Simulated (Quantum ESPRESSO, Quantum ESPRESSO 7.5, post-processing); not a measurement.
# 2H-WTe2, 1 layer: vacuum convergence

Which setting serves for 2H-WTe2, 1 layer? The runs below step through one kind of setting.

Method: plane-wave DFT, PBE, PseudoDojo norm-conserving pseudopotentials, in Quantum ESPRESSO 7.5.

This is a report of a sequence of runs, with most program output left out.

## 1. The structure

The cell holds 3 atoms: 2 Te and 1 W. Its edges and angles: a = 3.550 Å, b = 3.550 Å, c = 27.984 Å, α = 90.0°, β = 90.0°, γ = 120.0°. It derives from WTe2. Vacuum lies along c.

## 2. Ground state: 24 Å of vacuum

The first run is the reference of the series.

c0.in reads:

```
&control
  prefix = 'c0'
  outdir = './out'
  pseudo_dir = './pseudo'
  calculation = 'scf'
  tprnfor = .true.
/
&system
  ibrav = 0
  nat = 3
  ntyp = 2
  ecutwfc = 68
  ecutrho = 272
  occupations = 'smearing'
  smearing = 'fd'
  degauss = 0.004
/
&electrons
  conv_thr = 1e-07
  mixing_beta = 0.4
  electron_maxstep = 120
  mixing_mode = 'local-TF'
/
ATOMIC_SPECIES
  Te  127.6000  Te.dojo-sr-pbe-0.4.1-standard.upf
  W   183.8400  W.dojo-sr-pbe-0.4.1-standard.upf
CELL_PARAMETERS angstrom
  3.55000000000000 0.00000000000000 0.00000000000000
  -1.77500000000000 3.07439018343476 0.00000000000000
  0.00000000000000 0.00000000000000 27.98363184376602
ATOMIC_POSITIONS crystal
  Te  0.333333333333 0.666666666667 0.428822108117
  W   0.000000000000 0.000000000000 0.500000000000
  Te  0.333333333333 0.666666666667 0.571177891883
K_POINTS automatic
  12 12 1 0 0 0
```

Launch:

```console
$ OMP_NUM_THREADS=1 mpirun -n 4 pw.x -nk 4 -in c0.in > c0.out
```

Elapsed: 99 s, on 4 MPI ranks of Intel Xeon Platinum 8259CL at 2.50GHz (Skylake/Cascade Lake), shared host; peak memory 0.87 GiB.

Read from the output:

```
free energy                          : -7770.5267 eV
Fermi energy                         : 0.2882 eV
valence top, on the run's zero       : -0.1350 eV
conduction bottom, on the run's zero : 0.7804 eV
gap by band count                    : 0.9154 eV
```

The program's own clock; routines nest. Time by routine:

| routine | wall time (s) | calls |
| --- | --- | --- |
| PWSCF | 98.12 | 1 |
| electrons | 93.59 | 1 |
| c_bands | 61.01 | 15 |
| cegterg | 53.06 | 75 |
| h_psi | 46.67 | 412 |
| vloc_psi | 41.19 | 412 |
| fftw | 40.07 | 12228 |
| mix_rho | 18.74 | 15 |
| sum_band | 10.99 | 15 |
| ffts | 7.31 | 1410 |
| init_run | 3.7 | 1 |
| calbec | 2.95 | 432 |
| h_psi:calbec | 2.71 | 412 |
| init_us_2 | 2.44 | 160 |

The run needed 14 iterations to bring the estimated error under 1e-07 Ry; the largest force on any atom, held or free, is 1.92 eV/Å, so this geometry is far from relaxed and its levels are not those of the real material.

## 3. Potential by pp.x

The vacuum level is read from the electrostatic potential (plot_num = 11), averaged over planes.

c0.pot.in reads:

```
&inputpp
  prefix = 'c0'
  outdir = './out'
  filplot = 'c0.pot.dat'
  plot_num = 11
/
```

Launch:

```console
$ OMP_NUM_THREADS=1 mpirun -n 4 pp.x -in c0.pot.in > c0.pot.out
```

The job ended after 1.7 s (4 MPI ranks; peak memory 0.09 GiB; 5.9 s of CPU time).

Read from the output:

* potential in the middle of the vacuum, over the valence top: 4.468 eV

Electrostatic potential energy of an electron; zero at the highest filled level of the SCF mesh. The potential energy, planar mean by z:

```
z (Å)  potential energy, planar mean (eV)
    0                                4.47
    1                                4.47
    2                                4.47
    3                                4.47
    4                                4.47
    5                                4.47
    6                                4.47
    7                                4.47
    8                                4.47
    9                                4.45
   10                                4.23
   11                               0.602
   12                               -15.4
   13                               -2.61
   14                               -28.5
   15                               -2.63
   16                               -15.4
   17                               0.787
   18                                4.24
   19                                4.45
   20                                4.47
   21                                4.47
   22                                4.47
   23                                4.47
   24                                4.47
   25                                4.47
   26                                4.47
   27                                4.47
```

Inside the slab this potential holds the local part of the pseudopotentials, which can be repulsive at the nuclei; only its value in the vacuum has a meaning of its own.

## 4. SCF with pw.x: 18 Å of vacuum

c2.in is the input of step 2 with these lines changed:

```diff
@@ -1,3 +1,3 @@
 &control
-  prefix = 'c0'
+  prefix = 'c2'
   outdir = './out'
@@ -29,7 +29,7 @@
   -1.77500000000000 3.07439018343476 0.00000000000000
-  0.00000000000000 0.00000000000000 27.98363184376602
+  0.00000000000000 0.00000000000000 21.98363184376602
 ATOMIC_POSITIONS crystal
-  Te  0.333333333333 0.666666666667 0.428822108117
+  Te  0.333333333333 0.666666666667 0.409395502252
   W   0.000000000000 0.000000000000 0.500000000000
-  Te  0.333333333333 0.666666666667 0.571177891883
+  Te  0.333333333333 0.666666666667 0.590604497748
 K_POINTS automatic
```

Launch:

```console
$ OMP_NUM_THREADS=1 mpirun -n 4 pw.x -nk 4 -in c2.in > c2.out
```

Elapsed: 69 s, on 4 MPI ranks; peak memory 0.73 GiB; 4.6 min of CPU time.

This step gave:

- Fermi energy: 1.469 eV
- valence top, on the run's zero: 1.046 eV
- conduction bottom, on the run's zero: 1.961 eV
- gap by band count: 0.9155 eV

The program's own clock; routines nest. Time by routine:

| routine | wall time (s) | calls |
| --- | --- | --- |
| PWSCF | 67.88 | 1 |
| electrons | 64.89 | 1 |
| c_bands | 42.28 | 14 |
| cegterg | 37.25 | 70 |
| h_psi | 32.22 | 381 |
| vloc_psi | 28.18 | 381 |
| fftw | 27.81 | 11530 |
| mix_rho | 12.76 | 14 |
| sum_band | 7.85 | 14 |
| ffts | 5.37 | 1218 |
| init_run | 2.34 | 1 |
| calbec | 2.18 | 401 |
| h_psi:calbec | 1.99 | 381 |
| v_of_rho | 1.8 | 14 |

## 5. Potential by pp.x

c2.pot.in reads:

```
&inputpp
  prefix = 'c2'
  outdir = './out'
  filplot = 'c2.pot.dat'
  plot_num = 11
/
```

Launch:

```console
$ OMP_NUM_THREADS=1 mpirun -n 4 pp.x -in c2.pot.in > c2.pot.out
```

Elapsed: 1.3 s, on 4 MPI ranks; peak memory 0.12 GiB.

Read from the output:

| Property | Result |
| --- | --- |
| potential in the middle of the vacuum, over the valence top | 4.470 eV |

Counted from each run's own zero (the valence top), the vacuum level differs from the first run's by +2 meV.

## 6. Self-consistent run: 14 Å of vacuum

c4.in is the input of step 4 with these lines changed:

```diff
@@ -1,3 +1,3 @@
 &control
-  prefix = 'c2'
+  prefix = 'c4'
   outdir = './out'
@@ -29,7 +29,7 @@
   -1.77500000000000 3.07439018343476 0.00000000000000
-  0.00000000000000 0.00000000000000 21.98363184376602
+  0.00000000000000 0.00000000000000 17.98363184376602
 ATOMIC_POSITIONS crystal
-  Te  0.333333333333 0.666666666667 0.409395502252
+  Te  0.333333333333 0.666666666667 0.389242843760
   W   0.000000000000 0.000000000000 0.500000000000
-  Te  0.333333333333 0.666666666667 0.590604497748
+  Te  0.333333333333 0.666666666667 0.610757156240
 K_POINTS automatic
```

Launch:

```console
$ OMP_NUM_THREADS=1 mpirun -n 4 pw.x -nk 4 -in c4.in > c4.out
```

The job ended after 50 s (4 MPI ranks; peak memory 0.63 GiB; 3.3 min of CPU time).

Read from the output:

```
Fermi energy                         : 2.698 eV
valence top, on the run's zero       : 2.275 eV
conduction bottom, on the run's zero : 3.190 eV
gap by band count                    : 0.9153 eV
```

The program's own clock; routines nest. Time by routine:

| routine | wall time (s) | calls |
| --- | --- | --- |
| PWSCF | 48.86 | 1 |
| electrons | 45.53 | 1 |
| c_bands | 30.48 | 13 |
| cegterg | 26.92 | 65 |
| h_psi | 23.67 | 365 |
| vloc_psi | 20.64 | 365 |
| fftw | 20.4 | 10820 |
| mix_rho | 8.28 | 13 |
| sum_band | 5.32 | 13 |
| ffts | 3.3 | 1062 |
| init_run | 2.81 | 1 |
| calbec | 1.63 | 385 |
| wfcinit | 1.62 | 1 |
| h_psi:calbec | 1.49 | 365 |

## 7. Electrostatic potential

c4.pot.in reads:

```
&inputpp
  prefix = 'c4'
  outdir = './out'
  filplot = 'c4.pot.dat'
  plot_num = 11
/
```

Launch:

```console
$ OMP_NUM_THREADS=1 mpirun -n 4 pp.x -in c4.pot.in > c4.pot.out
```

The job ended after 1.4 s (4 MPI ranks; peak memory 0.12 GiB; 5 s of CPU time).

This step gave:

```
potential in the middle of the vacuum, over the valence top : 4.469 eV
```

Counted from each run's own zero (the valence top), the vacuum level differs from the first run's by +1 meV.

## 8. SCF with pw.x: 12 Å of vacuum

c6.in is the input of step 6 with these lines changed:

```diff
@@ -1,3 +1,3 @@
 &control
-  prefix = 'c4'
+  prefix = 'c6'
   outdir = './out'
@@ -29,7 +29,7 @@
   -1.77500000000000 3.07439018343476 0.00000000000000
-  0.00000000000000 0.00000000000000 17.98363184376602
+  0.00000000000000 0.00000000000000 15.98363184376602
 ATOMIC_POSITIONS crystal
-  Te  0.333333333333 0.666666666667 0.389242843760
+  Te  0.333333333333 0.666666666667 0.375384021519
   W   0.000000000000 0.000000000000 0.500000000000
-  Te  0.333333333333 0.666666666667 0.610757156240
+  Te  0.333333333333 0.666666666667 0.624615978481
 K_POINTS automatic
```

Launch:

```console
$ OMP_NUM_THREADS=1 mpirun -n 4 pw.x -nk 4 -in c6.in > c6.out
```

Elapsed: 40 s, on 4 MPI ranks; peak memory 0.57 GiB; 2.7 min of CPU time.

Numbers from this step:

```
Fermi energy                         : 3.541 eV
valence top, on the run's zero       : 3.118 eV
conduction bottom, on the run's zero : 4.034 eV
```

The program's own clock; routines nest. Time by routine:

```
     routine  wall time (s)  calls
       PWSCF          39.71      1
   electrons          36.82      1
     c_bands          25.43     13
     cegterg          21.73     65
       h_psi          18.86    330
    vloc_psi          16.29    330
        fftw          16.16  10756
     mix_rho           5.93     13
    sum_band           4.19     13
    init_run           2.37      1
        ffts           2.26    944
      calbec            1.4    350
     wfcinit           1.29      1
h_psi:calbec           1.27    330
```

## 9. Electrostatic potential

c6.pot.in reads:

```
&inputpp
  prefix = 'c6'
  outdir = './out'
  filplot = 'c6.pot.dat'
  plot_num = 11
/
```

Launch:

```console
$ OMP_NUM_THREADS=1 mpirun -n 4 pp.x -in c6.pot.in > c6.pot.out
```

It took 1.4 s on 4 MPI ranks; peak memory 0.12 GiB.

Counted from each run's own zero (the valence top), the vacuum level differs from the first run's by +1 meV.

## 10. SCF with pw.x: 10 Å of vacuum

c8.in is the input of step 8 with these lines changed:

```diff
@@ -1,3 +1,3 @@
 &control
-  prefix = 'c6'
+  prefix = 'c8'
   outdir = './out'
@@ -29,7 +29,7 @@
   -1.77500000000000 3.07439018343476 0.00000000000000
-  0.00000000000000 0.00000000000000 15.98363184376602
+  0.00000000000000 0.00000000000000 13.98363184376602
 ATOMIC_POSITIONS crystal
-  Te  0.333333333333 0.666666666667 0.375384021519
+  Te  0.333333333333 0.666666666667 0.357560900906
   W   0.000000000000 0.000000000000 0.500000000000
-  Te  0.333333333333 0.666666666667 0.624615978481
+  Te  0.333333333333 0.666666666667 0.642439099094
 K_POINTS automatic
```

Launch:

```console
$ OMP_NUM_THREADS=1 mpirun -n 4 pw.x -nk 4 -in c8.in > c8.out
```

Run time: 35 s. Hardware: 4 MPI ranks; peak memory 0.53 GiB; 2.3 min of CPU time.

Numbers from this step:

* Fermi energy: 4.627 eV
* valence top, on the run's zero: 4.204 eV
* conduction bottom, on the run's zero: 5.118 eV
* gap by band count: 0.9148 eV

The program's own clock; routines nest. Time by routine:

```
     routine  wall time (s)  calls
       PWSCF          34.38      1
   electrons          31.56      1
     c_bands          22.11     12
     cegterg          18.93     60
       h_psi          16.78    304
    vloc_psi          14.67    304
        fftw          14.38   9984
     mix_rho           4.58     12
    sum_band           3.76     12
    init_run           2.37      1
        ffts           1.74    764
     wfcinit           1.27      1
      calbec           1.16    324
h_psi:calbec           1.04    304
```

## 11. Electrostatic potential

c8.pot.in reads:

```
&inputpp
  prefix = 'c8'
  outdir = './out'
  filplot = 'c8.pot.dat'
  plot_num = 11
/
```

Launch:

```console
$ OMP_NUM_THREADS=1 mpirun -n 4 pp.x -in c8.pot.in > c8.pot.out
```

It took 1.5 s on 4 MPI ranks; peak memory 0.12 GiB.

Numbers from this step:

```
potential in the middle of the vacuum, over the valence top : 4.467 eV
```

Counted from each run's own zero (the valence top), the vacuum level differs from the first run's by -1 meV.

## 12. Ground state: 8 Å of vacuum

c10.in is the input of step 10 with these lines changed:

```diff
@@ -1,3 +1,3 @@
 &control
-  prefix = 'c8'
+  prefix = 'c10'
   outdir = './out'
@@ -29,7 +29,7 @@
   -1.77500000000000 3.07439018343476 0.00000000000000
-  0.00000000000000 0.00000000000000 13.98363184376602
+  0.00000000000000 0.00000000000000 11.98363184376602
 ATOMIC_POSITIONS crystal
-  Te  0.333333333333 0.666666666667 0.357560900906
+  Te  0.333333333333 0.666666666667 0.333788625364
   W   0.000000000000 0.000000000000 0.500000000000
-  Te  0.333333333333 0.666666666667 0.642439099094
+  Te  0.333333333333 0.666666666667 0.666211374636
 K_POINTS automatic
```

Launch:

```console
$ OMP_NUM_THREADS=1 mpirun -n 4 pw.x -nk 4 -in c10.in > c10.out
```

Wall time 25 s (4 MPI ranks); peak memory 0.48 GiB; 1.7 min of CPU time.

This step gave:

* free energy: -7770.5254 eV
* Fermi energy: 6.072 eV
* valence top, on the run's zero: 5.651 eV
* conduction bottom, on the run's zero: 6.561 eV
* gap by band count: 0.9092 eV

The program's own clock; routines nest. Time by routine:

```csv
routine,wall time (s),calls
PWSCF,24.7,1
electrons,22.17,1
c_bands,16.21,11
cegterg,13.68,55
h_psi,12.13,221
vloc_psi,10.54,221
fftw,10.34,9190
sum_band,2.74,11
mix_rho,2.37,11
init_run,2.1,1
wfcinit,1.04,1
fft,0.94,121
calbec,0.9,241
ffts,0.88,506
```

## 13. Electrostatic potential

c10.pot.in reads:

```
&inputpp
  prefix = 'c10'
  outdir = './out'
  filplot = 'c10.pot.dat'
  plot_num = 11
/
```

Launch:

```console
$ OMP_NUM_THREADS=1 mpirun -n 4 pp.x -in c10.pot.in > c10.pot.out
```

Elapsed: 1.4 s, on 4 MPI ranks; peak memory 0.12 GiB; 4.8 s of CPU time.

Numbers from this step:

* potential in the middle of the vacuum, over the valence top: 4.461 eV

Counted from each run's own zero (the valence top), the vacuum level differs from the first run's by -7 meV.

## 14. The series side by side

All levels:

```csv
level,vacuum level over the valence top (eV),its change from the first (meV),energy from the first (meV an atom),SCF iterations,wall time (s),peak memory (GiB),CPU time (s)
24 Å of vacuum,4.468,0,0,14,98.86,0.87,394.4
18 Å of vacuum,4.47,1.746,0.02322,13,68.58,0.73,273.4
14 Å of vacuum,4.469,0.7825,0.004377,12,49.56,0.63,197.4
12 Å of vacuum,4.469,0.7486,0.01082,12,40.41,0.57,160.8
10 Å of vacuum,4.467,-0.828,0.02147,11,35.09,0.53,139.5
8 Å of vacuum,4.461,-7.052,0.4604,10,25.43,0.48,100.8
```

## 15. Results

```yaml
vacuum_level_over_the_valence_top_24_a_of_vacuum: 4.468 eV
cheapest_step_of_the_main_series_that_with_all_steps_before_it_keeps_the_vacuum_level_within_20_mev_of_the_first: 8 Å of vacuum: -7 meV, 1.7 min of CPU time against 6.6 min
setting_with_the_largest_shift_of_the_level: 8 Å of vacuum: -7 meV
```

The cheapest step of the main series that, with all steps before it, keeps the vacuum level within 20 meV of the first is 8 Å of vacuum: -7 meV, 1.7 min of CPU time against 6.6 min. Over the series the energy moves by up to 0.460 meV an atom and the vacuum level by up to 7 meV. The level is read in the middle of the vacuum, where a short gap still holds the tails of both faces. The times come from a shared host and are rough. Peak memory is sampled during the run and can miss the peak. The geometry is as built, not relaxed.

[Logs are printed without paths, hosts, clocks, repeated set-up lines and the standing remarks that a program may print on its own settings, such as how far it seeks lower states.]

[Hosts, paths, dates, database ids (printed as entryN), source tags and the programs' standing remarks are cut or masked in the printed files.]

[Maps of the electrostatic potential energy from the unnamed code leave out the sawtooth potential of an applied field or a dipole correction, so their vacuum need not be flat; planar profiles and work functions include it.]
